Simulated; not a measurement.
## Simulated STM of Ir(310)

Wanted: filled- and empty-state images of Ir(310).

Main program and level: unnamed code; plane-wave DFT, PBE, built-in PAW, in the first sound run; inputs show where later runs differ.

### Step 1. Set-up

The cell holds 15 atoms: 15 Ir. Cell: a = 3.840 Å, b = 6.072 Å, c = 25.500 Å, α = 90.0°, β = 90.0°, γ = 90.0°. Vacuum lies along c.

### Step 2. Relaxing the slab

The structure is relaxed first, because levels and dipoles at a surface follow the positions of the outer atoms.

File input.yaml:

```yaml
crystal:
  lattice:
    - [3.84, 0.0, 0.0]
    - [0.0, 6.07157311, 0.0]
    - [0.0, 0.0, 25.5002023505]
  atoms:
    - { symbol: Ir, position: [0.5, 0.9, 0.3333306882] }
    - { symbol: Ir, position: [0.0, 0.2, 0.3571405899] }
    - { symbol: Ir, position: [0.5, 0.5, 0.3809504916] }
    - { symbol: Ir, position: [0.0, 0.8, 0.4047603933] }
    - { symbol: Ir, position: [0.5, 0.1, 0.428570295] }
    - { symbol: Ir, position: [0.0, 0.4, 0.4523801966] }
    - { symbol: Ir, position: [0.5, 0.7, 0.4761900983] }
    - { symbol: Ir, position: [0.0, 0.0, 0.5] }
    - { symbol: Ir, position: [0.5, 0.3, 0.5238099017] }
    - { symbol: Ir, position: [0.0, 0.6, 0.5476198034] }
    - { symbol: Ir, position: [0.5, 0.9, 0.571429705] }
    - { symbol: Ir, position: [0.0, 0.2, 0.5952396067] }
    - { symbol: Ir, position: [0.5, 0.5, 0.6190495084] }
    - { symbol: Ir, position: [0.0, 0.8, 0.6428594101] }
    - { symbol: Ir, position: [0.5, 0.1, 0.6666693118] }
kpoints:
  mp_grid: { grid: [7, 5, 1] }
hamiltonian:
  xc: pbe
scf:
  occupations: { method: fermi_dirac, width: 0.1 }
  convergence: { dr2_threshold: 1.0e-08 }
efield:
  axis: 3
  dipole_correction: true
  ramp_position: 0.97
  ramp_width: 0.06
relax:
  f_tol: 0.015
  max_steps: 90
  constraints: [{ sites: [0, 1, 2, 3, 4] }]
output:
  write_potential: true
  write_density: true
  volumetric_format: npy
```

Launch:

```bash
dft run input.yaml --threads 4 --pin off --max-ram 12288MiB --backend cpu --events-out ev --progress --plain --runs-dir out
```

Numbers of over 12 decimals in the logs are rounded to 6 here.

What it wrote:

```text
Engine: dft, aarch64-unknown-linux-gnu
Pseudopotentials: kind: paw
Pseudopotential: Ir, paw, valence charge 17, recommended cutoff 420 eV (normal), Ir.paw
Functional definition: PBE
  parameter kappa = 0.804
  parameter beta = 0.066725
  exchange = pbe_x(kappa = kappa, mu = beta*pi^2/3)
  correlation = pbe_c(beta = beta)
Crystal: 15 atoms, lattice volume = 594.533 Å³
Basis set: ecut = 420 eV, 11601 PW (Γ), exchange–correlation on 54×90×360 points (8 copies of the dense FFT grid, shifted against one another)
Bands: 153, of which v1, the nominal top of the filled ones, is band 128 counted from 1 (127 counted from 0)
Symmetry: 2 space group operations
k-points: 12 of 35 (time reversal used)
Non-local potential: Ir, projectors of the file, l = 0: 3, l = 1: 2, l = 2: 2, l = 3: 1
PAW form: soft (Blöchl's): semilocal exchange-correlation on the pseudo side does not see the compensation charge
PAW one-centre angular grid: Ir, 590 points (default); XC on 64 Gauss nodes
Initial density: superposition of atomic densities (neutral atoms: chi_scale 0, normalization atom), corrected by the library's trained network
Initial wavefunctions: pseudopotential atomic-orbital guess
Functional: x = pbe(κ = 0.804, μ = 0.219515), c = pbe(β = 0.066725)
SCF iter   1: F=—  HF=-179020.738337 eV  |F-HF|=—  |Δ(HF+E_count)|=         —  Δρ=8.99e-3  dr2=4.00e0  ethr=1.77e-3  p=0.000 e·Å  D=2.58e-14 V/Å  ΔV_dip=-0.00 eV  dr2_dipole=2.56e-6  V_vac-E_F(+/−)=4.78/4.78 eV  ⟨swp⟩=7.4  Hψ=7462  notcnv=0  defer=20
efield: sawtooth ramp at fractional position 0.9700 (set: `efield.ramp_position`, or a place that a band, a saddle search or an elastic batch's reference lends), width 0.0600; the density the first Hamiltonian is built on has a dipole p = 0.000 e·Å; the dipole correction subtracts the counter field D = 2.58e-14 V/Å, which shifts the + side's vacuum level by -0.00 eV against the − side's; the planar-averaged density in the ramp window peaks in size at 1.5e-5 e/Å³
preconditioner: auto → LDOS  [metal: Δε(μ)=0.007 eV  Ē_g=5.801 eV  σ=0.100 eV  W_gap=0.02  n_scr=140 (ndim 8)  ℏωp=17.7 eV  f_vac=0.570  D(μ)=17.88/eV (n_scr^D=140)  β→1.0]
SCF iter   2: F=—  HF=-179020.661426 eV  |F-HF|=—  |Δ(HF+E_count)|=   7.69e-2  Δρ=2.79e-3  dr2=6.76e-2  ethr=1.57e-3  p=0.000 e·Å  D=1.12e-5 V/Å  ΔV_dip=-0.00 eV  dr2_dipole=4.30e-6  V_vac-E_F(+/−)=5.03/5.03 eV  ⟨swp⟩=2.3  Hψ=2201  notcnv=0  defer=35
SCF iter   3: F=—  HF=-179020.656150 eV  |F-HF|=—  |Δ(HF+E_count)|=   5.28e-3  Δρ=1.31e-3  dr2=3.44e-2  ethr=2.65e-5  p=0.000 e·Å  D=4.20e-6 V/Å  ΔV_dip=-0.00 eV  dr2_dipole=9.26e-8  V_vac-E_F(+/−)=5.02/5.02 eV  ⟨swp⟩=3.0  Hψ=3762  notcnv=0  defer=35
SCF iter   4: F=—  HF=-179020.649661 eV  |F-HF|=—  |Δ(HF+E_count)|=   6.49e-3  Δρ=2.93e-4  dr2=1.59e-3  ethr=1.35e-5  p=0.000 e·Å  D=2.20e-6 V/Å  ΔV_dip=-0.00 eV  dr2_dipole=1.36e-8  V_vac-E_F(+/−)=5.06/5.06 eV  ⟨swp⟩=2.0  Hψ=2693  notcnv=0  defer=35
SCF iter   5: F=—  HF=-179020.649552 eV  |F-HF|=—  |Δ(HF+E_count)|=   1.10e-4  Δρ=1.04e-4  dr2=1.84e-4  ethr=6.23e-7  p=0.000 e·Å  D=7.72e-7 V/Å  ΔV_dip=-0.00 eV  dr2_dipole=6.00e-10  V_vac-E_F(+/−)=5.07/5.07 eV  ⟨swp⟩=2.4  Hψ=2996  notcnv=0  defer=35
SCF iter   6: F=—  HF=-179020.649551 eV  |F-HF|=—  |Δ(HF+E_count)|=   6.24e-7  Δρ=4.21e-5  dr2=2.47e-5  ethr=7.21e-8  p=0.000 e·Å  D=2.45e-7 V/Å  ΔV_dip=-0.00 eV  dr2_dipole=5.54e-11  V_vac-E_F(+/−)=5.08/5.08 eV  ⟨swp⟩=2.0  Hψ=2707  notcnv=0  defer=35
SCF iter   7: F=—  HF=-179020.649558 eV  |F-HF|=—  |Δ(HF+E_count)|=   6.88e-6  Δρ=1.59e-5  dr2=3.17e-6  ethr=9.70e-9  p=0.000 e·Å  D=7.85e-8 V/Å  ΔV_dip=-0.00 eV  dr2_dipole=4.19e-11  V_vac-E_F(+/−)=5.08/5.08 eV  ⟨swp⟩=2.0  Hψ=2607  notcnv=0  defer=35
SCF iter   8: F=—  HF=-179020.648505 eV  |F-HF|=—  |Δ(HF+E_count)|=   1.05e-3  Δρ=4.71e-6  dr2=2.48e-7  ethr=1.24e-9  p=0.000 e·Å  D=3.49e-8 V/Å  ΔV_dip=-0.00 eV  dr2_dipole=5.80e-13  V_vac-E_F(+/−)=5.08/5.08 eV  ⟨swp⟩=2.1  Hψ=2697  notcnv=0  defer=35
SCF iter   9: F=—  HF=-179020.648506 eV  |F-HF|=—  |Δ(HF+E_count)|=   2.79e-7  Δρ=1.69e-6  dr2=3.20e-8  ethr=9.73e-11  p=0.000 e·Å  D=1.01e-8 V/Å  ΔV_dip=-0.00 eV  dr2_dipole=1.51e-13  V_vac-E_F(+/−)=5.09/5.09 eV  ⟨swp⟩=2.8  Hψ=3183  notcnv=0  defer=35
SCF iter  10: F=-179020.648506 eV  HF=-179020.648506 eV  |F-HF|=2.28e-8  |Δ(HF+E_count)|=   6.18e-8  Δρ=7.31e-7  dr2=6.00e-9  ethr=3.92e-12  p=0.000 e·Å  D=4.26e-9 V/Å  ΔV_dip=-0.00 eV  dr2_dipole=7.43e-16  V_vac-E_F(+/−)=5.09/5.09 eV  ⟨swp⟩=10.2  Hψ=13203  notcnv=0
SCF 1 converged in 10 iterations: F = -179020.648506 eV  dr2 = 6.00e-9
  greatest PAW one-centre occupation: 1.000 electrons in one spin orbital (limit 2), on the Ir atom at site 9 (counted from 0), in its partial waves of l = 0
relax step   1: F+E_penalty+E_count = -179020.64850575 eV  Δ(F+E_penalty+E_count) = +0.000e0 eV  max|allowed force component| = 1.559e0 eV/Å  Δτ_max = 0.0000 Å  (10 SCF iters, accepted)
Initial density: handed on by an earlier stage of this run
Initial wavefunctions: those handed on with the density
iter 1 solved again at ethr=1.02e-3 eV; its pass at ethr=3.10e-3 eV (dr2=2.59e0 eV) is discarded
SCF iter   1: F=—  HF=-179020.825461 eV  |F-HF|=—  |Δ(HF+E_count)|=         —  Δρ=1.09e-2  dr2=2.24e0  ethr=1.02e-3  p=0.000 e·Å  D=1.65e-7 V/Å  ΔV_dip=-0.00 eV  dr2_dipole=4.87e-1  V_vac-E_F(+/−)=5.06/5.06 eV  ⟨swp⟩=1.6  Hψ=6040  notcnv=0  defer=37
efield: sawtooth ramp at fractional position 0.9700 (set: `efield.ramp_position`, or a place that a band, a saddle search or an elastic batch's reference lends), width 0.0600; the density the first Hamiltonian is built on has a dipole p = 0.000 e·Å; the dipole correction subtracts the counter field D = 1.65e-7 V/Å, which shifts the + side's vacuum level by -0.00 eV against the − side's; the planar-averaged density in the ramp window peaks in size at 2.0e-6 e/Å³
preconditioner: auto → LDOS  [metal: Δε(μ)=0.005 eV  Ē_g=5.953 eV  σ=0.100 eV  W_gap=0.01  n_scr=140 (ndim 8)  ℏωp=17.7 eV  f_vac=0.575  D(μ)=17.54/eV (n_scr^D=140)  β→1.0]
SCF iter   2: F=—  HF=-179020.755068 eV  |F-HF|=—  |Δ(HF+E_count)|=   7.04e-2  Δρ=4.14e-3  dr2=1.57e-1  ethr=8.77e-4  p=0.002 e·Å  D=4.99e-4 V/Å  ΔV_dip=-0.01 eV  dr2_dipole=6.05e-4  V_vac-E_F(+/−)=5.08/5.09 eV  ⟨swp⟩=2.2  Hψ=2872  notcnv=0  defer=37
SCF iter   3: F=—  HF=-179020.727828 eV  |F-HF|=—  |Δ(HF+E_count)|=   2.72e-2  Δρ=1.94e-3  dr2=4.90e-2  ethr=6.16e-5  p=-0.009 e·Å  D=-2.61e-3 V/Å  ΔV_dip=0.07 eV  dr2_dipole=1.28e-4  V_vac-E_F(+/−)=5.16/5.09 eV  ⟨swp⟩=2.3  Hψ=3273  notcnv=0  defer=37
[...]
SCF iter  10: F=-179020.857282 eV  HF=-179020.857281 eV  |F-HF|=6.20e-9  |Δ(HF+E_count)|=   2.37e-8  Δρ=3.05e-7  dr2=1.01e-9  ethr=3.92e-12  p=-0.007 e·Å  D=-2.22e-3 V/Å  ΔV_dip=0.06 eV  dr2_dipole=5.63e-12  V_vac-E_F(+/−)=5.15/5.09 eV  ⟨swp⟩=9.5  Hψ=12023  notcnv=0
SCF 3 converged in 10 iterations: F = -179020.857282 eV  dr2 = 1.01e-9
relax step   3: F+E_penalty+E_count = -179020.85728151 eV  Δ(F+E_penalty+E_count) = -1.432e-1 eV  max|allowed force component| = 1.780e-1 eV/Å  Δτ_max = 0.0766 Å  (10 SCF iters, accepted)
[...]
relax step   4: F+E_penalty+E_count = -179020.85910200 eV  Δ(F+E_penalty+E_count) = -1.820e-3 eV  max|allowed force component| = 3.664e-2 eV/Å  Δτ_max = 0.0111 Å  (8 SCF iters, accepted)
[...]
relax step   5: F+E_penalty+E_count = -179020.85917123 eV  Δ(F+E_penalty+E_count) = -6.922e-5 eV  max|allowed force component| = 2.176e-2 eV/Å  Δτ_max = 0.0064 Å  (6 SCF iters, accepted)
SCF iter   1: F=—  HF=-179020.860265 eV  |F-HF|=—  |Δ(HF+E_count)|=         —  Δρ=9.95e-5  dr2=5.12e-5  ethr=2.16e-7  p=-0.007 e·Å  D=-2.20e-3 V/Å  ΔV_dip=0.06 eV  dr2_dipole=1.53e-6  V_vac-E_F(+/−)=5.15/5.09 eV  ⟨swp⟩=2.9  Hψ=3300  notcnv=0  defer=37
efield: sawtooth ramp at fractional position 0.9700 (set: `efield.ramp_position`, or a place that a band, a saddle search or an elastic batch's reference lends), width 0.0600; the density the first Hamiltonian is built on has a dipole p = -0.007 e·Å; the dipole correction subtracts the counter field D = -2.20e-3 V/Å, which shifts the + side's vacuum level by +0.06 eV against the − side's; the planar-averaged density in the ramp window peaks in size at 3.5e-6 e/Å³
preconditioner: auto → LDOS  [metal: Δε(μ)=0.036 eV  Ē_g=5.912 eV  σ=0.100 eV  W_gap=0.09  n_scr=140 (ndim 8)  ℏωp=17.7 eV  f_vac=0.572  D(μ)=17.78/eV (n_scr^D=140)  β→1.0]
SCF iter   2: F=—  HF=-179020.860262 eV  |F-HF|=—  |Δ(HF+E_count)|=   3.12e-6  Δρ=3.09e-5  dr2=7.73e-6  ethr=2.01e-8  p=-0.007 e·Å  D=-2.19e-3 V/Å  ΔV_dip=0.06 eV  dr2_dipole=1.38e-8  V_vac-E_F(+/−)=5.14/5.09 eV  ⟨swp⟩=2.5  Hψ=3740  notcnv=0  defer=37
SCF iter   3: F=—  HF=-179020.859218 eV  |F-HF|=—  |Δ(HF+E_count)|=   1.04e-3  Δρ=1.31e-5  dr2=2.05e-6  ethr=3.03e-9  p=-0.007 e·Å  D=-2.20e-3 V/Å  ΔV_dip=0.06 eV  dr2_dipole=2.06e-9  V_vac-E_F(+/−)=5.14/5.09 eV  ⟨swp⟩=2.3  Hψ=3233  notcnv=0  defer=37
SCF iter   4: F=—  HF=-179020.859218 eV  |F-HF|=—  |Δ(HF+E_count)|=   4.28e-7  Δρ=2.79e-6  dr2=5.74e-8  ethr=8.03e-10  p=-0.007 e·Å  D=-2.20e-3 V/Å  ΔV_dip=0.06 eV  dr2_dipole=3.35e-12  V_vac-E_F(+/−)=5.14/5.09 eV  ⟨swp⟩=2.7  Hψ=3068  notcnv=0  defer=37
SCF iter   5: F=-179020.859218 eV  HF=-179020.859218 eV  |F-HF|=2.44e-8  |Δ(HF+E_count)|=   5.65e-8  Δρ=7.61e-7  dr2=5.61e-9  ethr=3.92e-12  p=-0.007 e·Å  D=-2.20e-3 V/Å  ΔV_dip=0.06 eV  dr2_dipole=2.10e-11  V_vac-E_F(+/−)=5.14/5.09 eV  ⟨swp⟩=10.4  Hψ=14009  notcnv=0
SCF 6 converged in 5 iterations: F = -179020.859218 eV  dr2 = 5.61e-9
relax step   6: F+E_penalty+E_count = -179020.85921798 eV  Δ(F+E_penalty+E_count) = -4.675e-5 eV  max|allowed force component| = 2.176e-3 eV/Å  Δτ_max = 0.0030 Å  (5 SCF iters, accepted)
NSCF: frozen V_eff on 12 k-points
the band table was solved once a step of the walk had ended and its energy, with any forces and stress, was formed, with the checks that follow a solve (8654 applications of the Hamiltonian). They found nothing against the state; the energy, forces and stress were not computed again (output.eigenvalues in the input reference)
WARN: The output density's exchange-correlation potential varies sharply where the density is thin. Do not read a vacuum level from v_tot or v_xc, or from such a field of the output density. On a cell that repeats whose density bears no net charge and no dipole along the vacuum's axis use v_es (v_loc + v_h of the components); under efield.dipole_correction with no amplitude use v_es + v_field, which holds any externa [...]
SCF converged after 5 iterations
Free energy (F): -179020.859218 eV
Harris-Foulkes:  -179020.859218 eV  (|F-HF|=2.44e-8)
Internal energy: -179020.266560 eV  (E = F + TS)
E sigma→0 (E₀):  -179020.562889 eV
Entropy (-TS):   -0.592658 eV (-39.511 meV/atom)
Fermi energy:    5.867909 eV
Dipole field:    D = -0.002200 V/Å  (p = -0.007227 e·Å, saw-weighted, corrected)
Work function:   Φ+ = 5.1449 eV   Φ− = 5.0888 eV
Levels:          The Fermi level and band energies are counted from a zero that moves with the ramp; work functions are not
--- Per-component energies (eV) ---
  E_band       = -6212.900675
  E_kinetic    = 9325.278099
  E_local      = -458324.785477  (includes V_loc(G=0)·N_el)
  E_nonlocal   = 1096.886653
  E_hartree    = 224825.547959
  E_xc         = -4005.071988
  E_vxc        = -4481.419937  (∫ρ·V_xc dr)
  E_paw        = -138352.135338  (= ΣΔE_a)
  E_vpaw       = -3479.938581  (= ΣTr[D̂ρ^β])
  E_aug_tail   = 0.000852  (compensation charges beyond the density's cutoff)
  E_efield     = 0.000008  (sawtooth field / dipole correction)
  E_vefield    = -0.000941  (∫n·V_field dr)
  E_ewald      = 186414.012673
  E_smearing   = -0.592658  (= −TS)
  E_closure    = 0.000000  (closes the sum)
  Σ components = -179020.859218   (vs F -179020.859218, Δ=0.00e0)
--- Forces (eV/Å), atoms counted from 1 ---
  atom   1  Ir     0.00000000     0.25465771     1.54663954
  atom   2  Ir     0.00000000    -0.66906744     0.54812823
  atom   3  Ir    -0.00000000    -0.13043628    -0.38719711
  atom   4  Ir    -0.00000000     0.16704045    -1.04003187
  atom   5  Ir    -0.00000000     0.37821523    -0.66642853
  atom   6  Ir    -0.00000000     0.00172754    -0.00202441
  atom   7  Ir     0.00000000    -0.00048668     0.00059673
  atom   8  Ir     0.00000000     0.00124382    -0.00049338
  atom   9  Ir    -0.00000000    -0.00107575     0.00113169
  atom  10  Ir    -0.00000000    -0.00217609    -0.00028311
  atom  11  Ir     0.00000000     0.00060956    -0.00129737
  atom  12  Ir    -0.00000000    -0.00137894     0.00061129
  atom  13  Ir     0.00000000    -0.00151713     0.00003501
  atom  14  Ir    -0.00000000     0.00100371     0.00175222
  atom  15  Ir    -0.00000000     0.00163549    -0.00114004
  max |Σ_I F_I| component: 4.78e-6 eV/Å
--- Band table (eV; the first three rows and the last of 12) ---
  k-point 0: bands = [... 124 lower, 5.6212, 5.6511, 5.7927, 5.9751, 6.0270, 6.1010, 6.2382, 6.2595, ... 21 higher]
  k-point 1: bands = [... 124 lower, 5.7165, 5.8534, 5.8657, 5.9553, 6.0962, 6.2080, 6.2085, 6.2728, ... 21 higher]
  k-point 2: bands = [... 124 lower, 5.6682, 5.7809, 5.8478, 6.0377, 6.0482, 6.2137, 6.3093, 6.4968, ... 21 higher]
  k-point 11: bands = [... 124 lower, 5.3929, 5.5709, 5.6137, 5.8275, 5.9806, 6.0300, 6.2814, 6.3328, ... 21 higher]
--- Relaxed structure (6 steps of the walk, 6 accepted, 0 SCFs on fresh bases) ---
  F+E_penalty+E_count = -179020.85921798 eV   max|allowed force component| = 2.176e-3 eV/Å
  atoms:
    - { symbol: Ir, position: [0.5, 0.900000, 0.333331] }
    - { symbol: Ir, position: [0.0, 0.2, 0.3571405899] }
    - { symbol: Ir, position: [0.5, 0.5, 0.380950] }
    - { symbol: Ir, position: [0.0, 0.8, 0.404760] }
    - { symbol: Ir, position: [0.5, 0.1, 0.428570] }
    - { symbol: Ir, position: [-1.085719750963536e-18, 0.402204, 0.450908] }
    - { symbol: Ir, position: [0.5, 0.697275, 0.476514] }
    - { symbol: Ir, position: [3.266159010561566e-19, -0.00213325, 0.500443] }
    - { symbol: Ir, position: [0.5, 0.296940, 0.523736] }
    - { symbol: Ir, position: [8.940447320774062e-19, 0.590939, 0.548832] }
    - { symbol: Ir, position: [0.5, 0.891631, 0.571901] }
    - { symbol: Ir, position: [2.1961101273996213e-18, 0.198679, 0.598218] }
    - { symbol: Ir, position: [0.5, 0.497149, 0.620191] }
    - { symbol: Ir, position: [-1.4139183740260699e-18, 0.800587, 0.640942] }
    - { symbol: Ir, position: [0.5, 0.094003, 0.662558] }
```

Elapsed: 4.7 min, on 4 threads of Arm Neoverse V1, shared host; peak memory 2.1 GiB; 18 min of CPU time.

Relaxation path:

```
step  energy less that of the first step (eV)  largest force component (eV/Å)
   1                                   0.0000                          1.5589
   2                                  -0.0656                          1.8030
   3                                  -0.2088                          0.1780
   4                                  -0.2106                          0.0366
   5                                  -0.2107                          0.0218
   6                                  -0.2107                          0.0022
```

The run keeps the 2 symmetry operations that it works with, so distortions that break them were not tested.

The atoms that moved most (Å):

```csv
atom,dx,dy,dz,length
Ir15,0.000,-0.036,-0.105,0.111
Ir12,0.000,-0.008,0.076,0.076
Ir10,0.000,-0.055,0.031,0.063
Ir11,0.000,-0.051,0.012,0.052
Ir14,0.000,0.004,-0.049,0.049
Ir6,0.000,0.013,-0.038,0.040
Ir13,0.000,-0.017,0.029,0.034
Ir9,0.000,-0.019,-0.002,0.019
```

This step gave:

```
energy at zero smearing        : -179020.5629 eV
work function, upper face      : 5.145 eV
work function, lower face      : 5.089 eV
dipole along the normal        : -0.007227 e·Å
step between the vacuum levels : 0.05609 eV
```

The relaxation took 6 steps and lowered the energy by 0.21 eV; the largest force on the free atoms ends at 0.0022 eV/Å.

The work function of the upper face is 5.14 eV.

[end of part 1 of 4]

[Logs are printed without paths, hosts, clocks, repeated set-up lines and the standing remarks that a program may print on its own settings, such as how far it seeks lower states.]

[Hosts, paths, dates, database ids (printed as entryN), source tags and the programs' standing remarks are cut or masked in the printed files.]
